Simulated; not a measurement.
## Sc2NOF MXene bilayer (AA) in a perpendicular field

What dipole does a perpendicular field induce in the Sc2NOF MXene bilayer (AA), and does the gap follow? A positive field points along +c.

Calculated with an electronic-structure code; plane-wave DFT, LDA, built-in PAW.

## Step 1: Starting point

The cell holds 10 atoms: 2 F, 4 Sc, 2 N and 2 O. Cell: a = 3.155 Å, b = 3.155 Å, c = 30.302 Å, α = 90.0°, β = 90.0°, γ = 120.0°. Regions: layer 1: Sc2NOF MXene, 5 atoms (1 F, 2 Sc, 1 N and 1 O); layer 2: Sc2NOF MXene, 5 atoms (1 F, 2 Sc, 1 N and 1 O). Vacuum lies along c.

## Step 2: Relaxing the slab

The starting cell is a guess, so the in-plane lattice and the atoms are relaxed first, with the slab cut off from its images along the normal. The program lengthens the vector along the normal by itself, so c and the volume that it reports differ from the typed ones.

File input.yaml:

```yaml
crystal:
  lattice:
    - [3.15458, 0.0, 0.0]
    - [-1.57729, 2.7319464183, 0.0]
    - [0.0, 0.0, 30.3019284669]
  atoms:
    - { symbol: F, position: [0.3333333333, 0.6666666667, 0.2970107995] }
    - { symbol: Sc, position: [0.6666666667, 0.3333333333, 0.3315104725] }
    - { symbol: "N", position: [0.0, 0.0, 0.3725875024] }
    - { symbol: Sc, position: [0.3333333333, 0.6666666667, 0.4136645324] }
    - { symbol: O, position: [0.6666666667, 0.3333333333, 0.4537983201] }
    - { symbol: F, position: [0.3333333333, 0.6666666667, 0.5462016799] }
    - { symbol: Sc, position: [0.6666666667, 0.3333333333, 0.5807013529] }
    - { symbol: "N", position: [0.0, 0.0, 0.6217783829] }
    - { symbol: Sc, position: [0.3333333333, 0.6666666667, 0.6628554128] }
    - { symbol: O, position: [0.6666666667, 0.3333333333, 0.7029892005] }
  periodic: [true, true, false]
kpoints:
  mp_grid: { grid: [12, 12, 1] }
hamiltonian:
  xc: lda
scf:
  occupations: { method: fermi_dirac, width: 0.05 }
  convergence: { dr2_threshold: 1.0e-09 }
relax:
  f_tol: 0.004
  max_steps: 90
  cell: {}
output:
  write_potential: true
  write_density: true
  volumetric_format: npy
```

The run is started by

```console
$ dft run input.yaml --threads 4 --pin off --max-ram 6144MiB --backend cpu --events-out ev --progress --plain --runs-dir out
```

Numbers of over 12 decimals in the logs are rounded to 6 here.

Log:

```text
Warning: crystal.periodic: the lattice vector that does not repeat stood 0.000° off the slab's normal, 30.302 Å along it as the deck builds it. The run solves the slab on a vector along the normal, 48.404 Å long, with every atom where it was (on the deck's vector they left 18.00 Å outside them, and the widest stretch free of ions among them is 2.80 Å). A fractional position that the run reports is one of the run's ce [...]
Warning: relax.cell: scf.convergence.dr2_threshold = 1e-9 eV is looser than the 2.0105513198e-10 eV advised for a relaxation that steers and ends on the stress (1e-10 eV for each atom of the cell: 10, times the square of relax.cell.stress_2d_tol = 0.05 N/m over 22.3 Å (the atoms' height at the walk's start and 5 Å past either face), 2.242e-2 GPa, over a crystal's default 0.05). What an SCF threshold leaves in a stress goes as its square root, and in the free energy as the threshold itself, and one threshold admits the most on a small cell: [figures from the program's tests cut] Set scf.convergence.dr2_threshold to 2.0105513198e-10 eV or tighter. [rest of the remark cut]
crystal.periodic: the lattice vector that does not repeat stood 0.000° off the slab's normal, 30.302 Å along it as the deck builds it. The run solves the slab on a vector along the normal, 48.404 Å long, with every atom where it was (on the deck's vector they left 18.00 Å outside them, and the widest stretch free of ions among them is 2.80 Å). A fractional position that the run reports is one of the run's cell, which [...]
Engine: dft, aarch64-unknown-linux-gnu
Pseudopotentials: kind: paw
Pseudopotential: F, paw, valence charge 7, recommended cutoff 420 eV (normal), F.paw
Pseudopotential: Sc, paw, valence charge 11, recommended cutoff 420 eV (normal), Sc.paw
Pseudopotential: N, paw, valence charge 5, recommended cutoff 420 eV (normal), N.paw
Pseudopotential: O, paw, valence charge 6, recommended cutoff 420 eV (normal), O.paw
Functional definition: SPW92
  exchange = slater_x
  correlation = pw_c
Crystal: 10 atoms, lattice volume = 417.151 Å³
Basis set: ecut = 420 eV, 8033 PW (Γ)
Bands: 50, of which v1, the nominal top of the filled ones, is band 40 counted from 1 (39 counted from 0)
Symmetry: 6 space group operations
Space group: P3m1 (ITA 156), of the structure as read, at distance tolerance 7.5e-5 Å
k-points: 19 of 144 (time reversal used)
Non-local potential: F, projectors of the file, l = 0: 2, l = 1: 2, l = 2: 1
Non-local potential: Sc, projectors of the file, l = 0: 3, l = 1: 2, l = 2: 3, l = 3: 1
Non-local potential: N, projectors of the file, l = 0: 2, l = 1: 2, l = 2: 1
Non-local potential: O, projectors of the file, l = 0: 2, l = 1: 2, l = 2: 1
PAW form: soft (Blöchl's): semilocal exchange-correlation on the pseudo side does not see the compensation charge
PAW frozen core: F, regenerated for the run's functional, and the local potential with it (the file was generated under x = pbe(κ = 0.804, μ = 0.219515), c = pbe(β = 0.066725))
PAW frozen core: Sc, regenerated for the run's functional, and the local potential with it (the file was generated under x = pbe(κ = 0.804, μ = 0.219515), c = pbe(β = 0.066725))
PAW frozen core: N, regenerated for the run's functional, and the local potential with it (the file was generated under x = pbe(κ = 0.804, μ = 0.219515), c = pbe(β = 0.066725))
PAW frozen core: O, regenerated for the run's functional, and the local potential with it (the file was generated under x = pbe(κ = 0.804, μ = 0.219515), c = pbe(β = 0.066725))
PAW one-centre angular grid: F, 110 points (default); XC on 64 Gauss nodes
PAW one-centre angular grid: Sc, 590 points (default); XC on 64 Gauss nodes
PAW one-centre angular grid: N, 110 points (default); XC on 64 Gauss nodes
PAW one-centre angular grid: O, 110 points (default); XC on 64 Gauss nodes
Initial density: superposition of atomic densities (neutral atoms: chi_scale 0, normalization atom), corrected by the library's trained network
Initial wavefunctions: pseudopotential atomic-orbital guess
Functional: x = slater, c = lda
SCF iter   1: F=—  HF=-11818.214091 eV  |F-HF|=—  |Δ(HF+E_count)|=         —  Δρ=1.05e-2  dr2=2.37e0  ethr=1.77e-3  ⟨swp⟩=12.7  Hψ=6233  notcnv=0  defer=7
preconditioner: auto → LDOS  [insulator: Δε(μ)=0.385 eV  Ē_g=8.624 eV  σ=0.050 eV  W_gap=0.96  n_scr=30 (ndim 8)  ℏωp=12.1 eV  f_vac=0.695  D(μ)=0.08/eV (n_scr^D=2)  ε∞_Penn≈3.0  β→1.0]
SCF iter   2: F=—  HF=-11818.540611 eV  |F-HF|=—  |Δ(HF+E_count)|=   3.27e-1  Δρ=2.82e-2  dr2=6.99e1  ethr=1.77e-3  ⟨swp⟩=4.5  Hψ=1811  notcnv=0  defer=61  recentre
SCF iter   3: F=—  HF=-11818.086501 eV  |F-HF|=—  |Δ(HF+E_count)|=   4.54e-1  Δρ=4.56e-3  dr2=1.97e0  ethr=1.77e-3  ⟨swp⟩=3.9  Hψ=2216  notcnv=0  defer=18
SCF iter   4: F=—  HF=-11818.049327 eV  |F-HF|=—  |Δ(HF+E_count)|=   3.72e-2  Δρ=6.22e-3  dr2=2.42e0  ethr=1.77e-3  ⟨swp⟩=1.5  Hψ=1170  notcnv=0  defer=46
SCF iter   5: F=—  HF=-11818.011672 eV  |F-HF|=—  |Δ(HF+E_count)|=   3.77e-2  Δρ=4.75e-3  dr2=2.19e0  ethr=1.77e-3  ⟨swp⟩=1.1  Hψ=891  notcnv=0  defer=46
SCF iter   6: F=—  HF=-11817.970001 eV  |F-HF|=—  |Δ(HF+E_count)|=   4.17e-2  Δρ=3.46e-3  dr2=1.81e0  ethr=1.77e-3  ⟨swp⟩=1.2  Hψ=1129  notcnv=0  defer=50
SCF iter   7: F=—  HF=-11817.922752 eV  |F-HF|=—  |Δ(HF+E_count)|=   4.72e-2  Δρ=2.63e-3  dr2=5.04e-1  ethr=1.77e-3  ⟨swp⟩=1.1  Hψ=895  notcnv=0  defer=50
SCF iter   8: F=—  HF=-11817.922133 eV  |F-HF|=—  |Δ(HF+E_count)|=   6.19e-4  Δρ=1.03e-3  dr2=6.57e-2  ethr=6.30e-4  ⟨swp⟩=1.5  Hψ=1115  notcnv=0  defer=54
SCF iter   9: F=—  HF=-11817.921456 eV  |F-HF|=—  |Δ(HF+E_count)|=   6.78e-4  Δρ=7.68e-4  dr2=4.36e-2  ethr=8.21e-5  ⟨swp⟩=2.3  Hψ=1198  notcnv=0  defer=61
SCF iter  10: F=—  HF=-11817.920727 eV  |F-HF|=—  |Δ(HF+E_count)|=   7.29e-4  Δρ=5.11e-4  dr2=2.14e-2  ethr=5.45e-5  ⟨swp⟩=1.2  Hψ=886  notcnv=0  defer=61
SCF iter  11: F=—  HF=-11817.920504 eV  |F-HF|=—  |Δ(HF+E_count)|=   2.23e-4  Δρ=4.14e-4  dr2=1.42e-2  ethr=2.68e-5  ⟨swp⟩=2.3  Hψ=1031  notcnv=0  defer=61
SCF iter  12: F=—  HF=-11817.921101 eV  |F-HF|=—  |Δ(HF+E_count)|=   5.98e-4  Δρ=8.81e-4  dr2=9.69e-2  ethr=1.78e-5  ⟨swp⟩=1.4  Hψ=989  notcnv=0  defer=60  recentre
SCF iter  13: F=—  HF=-11817.920501 eV  |F-HF|=—  |Δ(HF+E_count)|=   6.00e-4  Δρ=1.11e-4  dr2=2.31e-3  ethr=1.78e-5  ⟨swp⟩=1.1  Hψ=1009  notcnv=0  defer=57
SCF iter  14: F=—  HF=-11817.920565 eV  |F-HF|=—  |Δ(HF+E_count)|=   6.38e-5  Δρ=3.03e-4  dr2=1.15e-2  ethr=2.89e-6  ⟨swp⟩=1.3  Hψ=932  notcnv=0  defer=57  recentre
[...]
relax step  11: F+E_penalty+E_count = -11821.27781675 eV  Δ(F+E_penalty+E_count) = -3.923e-4 eV  max|allowed force component| = 2.525e-2 eV/Å  Δτ_max = 0.0112 Å  P = +0.148 N/m  Ω = 428.105 Å³  energy of the carried Pulay correction = -1.454e-2 eV  fix = [c, alpha, beta]  reactions: c +0.000 N/m  (10 SCF iters, accepted)
relax step  12: F+E_penalty+E_count = -11821.27765204 eV  Δ(F+E_penalty+E_count) = +1.647e-4 eV  max|allowed force component| = 5.068e-4 eV/Å  Δτ_max = 0.0026 Å  P = +0.005 N/m  Ω = 428.282 Å³  energy of the carried Pulay correction = -1.478e-2 eV  fix = [c, alpha, beta]  reactions: c +0.000 N/m  (8 SCF iters, accepted)
relax step  13: F+E_penalty+E_count = -11821.29434943 eV  Δ(F+E_penalty+E_count) = -1.670e-2 eV  max|allowed force component| = 1.189e-3 eV/Å  Δτ_max = 0.0000 Å  P = +0.357 N/m  Ω = 428.282 Å³  fix = [c, alpha, beta]  reactions: c +0.000 N/m  stress off target by 3.57e-1 N/m on what of the cell is left free  SCF on the basis re-selected at this cell (its energy is not comparable with the rows above)  (7 SCF iters)
relax step  14: F+E_penalty+E_count = -11821.29379785 eV  Δ(F+E_penalty+E_count) = +5.516e-4 eV  max|allowed force component| = 3.550e-3 eV/Å  Δτ_max = 0.0049 Å  P = +0.070 N/m  Ω = 428.822 Å³  energy of the carried Pulay correction = -6.953e-4 eV  fix = [c, alpha, beta]  reactions: c +0.000 N/m  (9 SCF iters, accepted)
relax step  15: F+E_penalty+E_count = -11821.29362549 eV  Δ(F+E_penalty+E_count) = +1.724e-4 eV  max|allowed force component| = 3.334e-3 eV/Å  Δτ_max = 0.0025 Å  P = +0.000 N/m  Ω = 428.964 Å³  energy of the carried Pulay correction = -8.781e-4 eV  fix = [c, alpha, beta]  reactions: c +0.000 N/m  (9 SCF iters, accepted)
iter 1 solved again at ethr=2.37e-7 eV; its pass at ethr=3.10e-3 eV (dr2=1.90e-4 eV) is discarded
SCF iter   1: F=—  HF=-11821.294608 eV  |F-HF|=—  |Δ(HF+E_count)|=         —  Δρ=1.47e-5  dr2=1.26e-7  ethr=2.37e-7  ⟨swp⟩=5.6  Hψ=9686  notcnv=0
eigensolver tolerance schedule: the retry pair's looser diagonalisation over-reported the residual by 1503.35 of it (diagonalisation noise at 0.13 of the residual, at the tolerance the schedule requests for it); recorded, not acted on — ethr = c·dr2/N_el stays at c = 1.0e-1
preconditioner: auto → Resta (q_TF=auto, 2.062 Å⁻¹)  ε∞=1.8  [insulator: Δε(μ)=2.860 eV  Ē_g=17.522 eV  σ=0.050 eV  W_gap=1.00  n_scr=30 (ndim 8)  ℏωp=15.2 eV  f_vac=0.725  D(μ)=0.00/eV (n_scr^D=0)  ε∞_Penn≈1.8  vacuum switching on, ρ_ref=2.2e-2 e/Å³]
SCF iter   2: F=—  HF=-11821.294675 eV  |F-HF|=—  |Δ(HF+E_count)|=   6.75e-5  Δρ=7.65e-6  dr2=1.03e-7  ethr=1.58e-10  ⟨swp⟩=5.2  Hψ=3161  notcnv=0
SCF iter   3: F=—  HF=-11821.294696 eV  |F-HF|=—  |Δ(HF+E_count)|=   2.13e-5  Δρ=4.53e-6  dr2=1.65e-8  ethr=1.28e-10  ⟨swp⟩=2.4  Hψ=1378  notcnv=0
SCF iter   4: F=—  HF=-11821.294719 eV  |F-HF|=—  |Δ(HF+E_count)|=   2.24e-5  Δρ=1.98e-6  dr2=9.78e-9  ethr=2.06e-11  ⟨swp⟩=3.9  Hψ=1929  notcnv=0
SCF iter   5: F=-11821.294728 eV  HF=-11821.294727 eV  |F-HF|=7.93e-7  |Δ(HF+E_count)|=   8.36e-6  Δρ=4.02e-7  dr2=1.28e-10  ethr=1.25e-12  ⟨swp⟩=17.4  Hψ=8715  notcnv=0
SCF 16 converged in 5 iterations: F = -11821.294728 eV  dr2 = 1.28e-10
relax step  16: F+E_penalty+E_count = -11821.29472809 eV  Δ(F+E_penalty+E_count) = -1.103e-3 eV  max|allowed force component| = 3.300e-3 eV/Å  Δτ_max = 0.0000 Å  P = +0.010 N/m  Ω = 428.964 Å³  fix = [c, alpha, beta]  reactions: c +0.000 N/m  stress off target by 1.04e-2 N/m on what of the cell is left free  SCF on the basis re-selected at this cell (its energy is not comparable with the rows above)  (5 SCF iters)
basis re-selected at this cell: Δ(F+E_penalty+E_count) = -1.103e-3 eV, ΔP = +0.010 N/m vs the last step (what re-selecting the basis moved, of the pressure what is left beyond the Pulay correction that the steps carried, after the strain that the cell walked since its last selection, with what the two solves' SCF thresholds leave and, on support functions, any second-order correction that the steps lacked; it is no m [...]
WARN: The output density's exchange-correlation potential varies sharply where the density is thin. Do not read a vacuum level from v_tot or v_xc, or from such a field of the output density. On a cell that repeats whose density bears no net charge and no dipole along the vacuum's axis use v_es (v_loc + v_h of the components); under efield.dipole_correction with no amplitude use v_es + v_field, which holds any externa [...]
SCF converged after 5 iterations
Free energy (F): -11821.294728 eV
Harris-Foulkes:  -11821.294727 eV  (|F-HF|=7.93e-7)
Internal energy: -11821.294728 eV  (E = F + TS)
E sigma→0 (E₀):  -11821.294728 eV
Fermi energy:    -5.406856 eV
--- Per-component energies (eV) ---
  E_band       = -1849.204611
  E_kinetic    = 2081.727566
  E_local      = -529888.602999  (includes V_loc(G=0)·N_el)
  E_nonlocal   = 677.446258
  E_hartree    = 263529.249265
  E_xc         = -842.769226
  E_vxc        = -1068.204562  (∫ρ·V_xc dr)
  E_paw        = -4541.609595  (= ΣΔE_a)
  E_vpaw       = -710.079505  (= ΣTr[D̂ρ^β])
  E_aug_tail   = 0.009347  (compensation charges beyond the density's cutoff)
  E_ewald      = 257161.454529
  E_core_change = 1.800126  (= ΣΔE_core)
  E_smearing   = -0.000000  (= −TS)
  E_closure    = -0.000000  (closes the sum)
  Σ components = -11821.294728   (vs F -11821.294728, Δ=0.00e0)
--- Forces (eV/Å), atoms counted from 1 ---
  atom   1  F      0.00000000     0.00000000    -0.00065943
  atom   2  Sc     0.00000000    -0.00000000     0.00073943
  atom   3  N      0.00000000     0.00000000    -0.00150251
  atom   4  Sc     0.00000000    -0.00000000     0.00332660
  atom   5  O     -0.00000000     0.00000000    -0.00150830
  atom   6  F      0.00000000     0.00000000    -0.00084452
  atom   7  Sc     0.00000000    -0.00000000     0.00164761
  atom   8  N      0.00000000     0.00000000    -0.00211323
  atom   9  Sc     0.00000000    -0.00000000     0.00165048
  atom  10  O     -0.00000000     0.00000000    -0.00047231
  max |Σ_I F_I| component: 2.64e-4 eV/Å
--- 2D stress c σ (N/m, compression-positive) ---
        0.010436      -0.000000      -0.000000
       -0.000000       0.010436      -0.000000
       -0.000000      -0.000000       0.000000
  P = ½ c Tr σ = 0.0104 N/m
--- Band table (eV; the first three rows and the last of 19) ---
  k-point 0: bands = [... 36 lower, -7.6803, -7.2184, -6.8636, -6.8636, -3.4314, -3.4314, -3.1180, -2.6460 (-2.6460°), ... 6 higher]
  k-point 1: bands = [... 36 lower, -7.7287, -7.3194, -6.9125, -6.8755, -3.5425, -3.3467, -2.9769, -2.7278 (-2.7278°), ... 6 higher]
  k-point 2: bands = [... 36 lower, -7.7618, -7.5447, -7.0301, -6.8728, -3.7020, -3.1187, -2.9250, -2.8547, ... 6 higher]
  k-point 18: bands = [... 36 lower, -7.9113, -7.7874, -7.7694, -6.9061, -3.2831, -3.1763, -2.7608, -2.4523, ... 6 higher]
  ° read free of the cell's end (the report's vacuum.weakly_bound_levels)
--- Relaxed structure (14 steps of the walk, 13 accepted, 2 SCFs on fresh bases) ---
  F+E_penalty+E_count = -11821.29472809 eV   max|allowed force component| = 3.300e-3 eV/Å   (the final SCF, on the basis selected at the relaxed cell)
  cell:  # Å, volume = 428.9640 Å³
    - [3.198933, 0, 0]
    - [-1.599466, 2.770357, 0]
    - [0, 0, 48.403857]
  atoms:
    - { symbol: F, position: [0.333333, 0.666667, 0.200314] }
    - { symbol: Sc, position: [0.666667, 0.333333, 0.223725] }
    - { symbol: N, position: [0, 0, 0.244896] }
    - { symbol: Sc, position: [0.333333, 0.666667, 0.276997] }
    - { symbol: O, position: [0.666667, 0.333333, 0.291101] }
    - { symbol: F, position: [0.333333, 0.666667, 0.329821] }
    - { symbol: Sc, position: [0.666667, 0.333333, 0.352596] }
    - { symbol: N, position: [0, 0, 0.373803] }
    - { symbol: Sc, position: [0.333333, 0.666667, 0.405843] }
    - { symbol: O, position: [0.666667, 0.333333, 0.420437] }
```

Wall time 4 min (4 threads of Arm Neoverse V1, shared host); peak memory 0.94 GiB; 16 min of CPU time.

Relaxation path:

| step | energy less that of the first step (eV) | largest force component (eV/Å) | volume (Å³) |
| --- | --- | --- | --- |
| 1 | 0.0000 | 6.2122 | 417.15 |
| 2 | -2.7007 | 2.0793 | 418.25 |
| 3 | -3.1015 | 1.0248 | 420.49 |
| 4 | -3.2476 | 0.1796 | 422.41 |
| 5 | -3.2939 | 0.2598 | 423.40 |
| 6 | -3.3409 | 0.1320 | 422.02 |
| 7 | -3.3548 | 0.2112 | 426.93 |
| 8 | -3.0517 | 1.7228 | 436.77 |
| 9 | -3.3556 | 0.1301 | 428.78 |
| 10 | -3.3569 | 0.0310 | 428.33 |
| 11 | -3.3573 | 0.0252 | 428.10 |
| 12 | -3.3572 | 0.0005 | 428.28 |
| 13* | -3.3739 | 0.0012 | 428.28 |
| 14 | -3.3733 | 0.0036 | 428.82 |
| 15 | -3.3731 | 0.0033 | 428.96 |
| 16* | -3.3742 | 0.0033 | 428.96 |

Relaxation steps marked * repeat the geometry before them on a plane-wave basis chosen anew for their cell, so energy and pressure can jump there. Relaxation step 8 was tried and not accepted.

Forces are held to the 6 operations that the run works with; a distortion that breaks them can't arise in this run.

| cell as run | before | after | change |
| --- | --- | --- | --- |
| a (Å) | 3.155 | 3.199 | +1.4 % |
| b (Å) | 3.155 | 3.199 | +1.4 % |

The atoms that moved most (Å, along periodic axes as changes of fractional coordinates times the final cell, across vacuum about the mean position):

| atom | dx | dy | dz | length |
| --- | --- | --- | --- | --- |
| O10 | 0.000 | 0.000 | -0.951 | 0.951 |
| Sc4 | 0.000 | 0.000 | 0.873 | 0.873 |
| Sc2 | 0.000 | 0.000 | 0.784 | 0.784 |
| N8 | 0.000 | 0.000 | -0.748 | 0.748 |
| F1 | 0.000 | 0.000 | 0.696 | 0.696 |
| F6 | 0.000 | 0.000 | -0.586 | 0.586 |
| N3 | 0.000 | 0.000 | 0.564 | 0.564 |
| Sc7 | 0.000 | 0.000 | -0.529 | 0.529 |

Numbers from this step:

```yaml
gap_on_the_k_mesh: 2.860 eV
```

The lattice constant a goes from 3.155 to 3.199 Å.

(Continued in part 2 of 3.)

[Logs are printed without paths, hosts, clocks, repeated set-up lines and the standing remarks that a program may print on its own settings, such as how far it seeks lower states.]

[Hosts, paths, dates, database ids (printed as entryN), source tags and the programs' standing remarks are cut or masked in the printed files.]

[Maps of the electrostatic potential energy from the program leave out the sawtooth potential of an applied field or a dipole correction, so their vacuum need not be flat; planar profiles and work functions include it.]
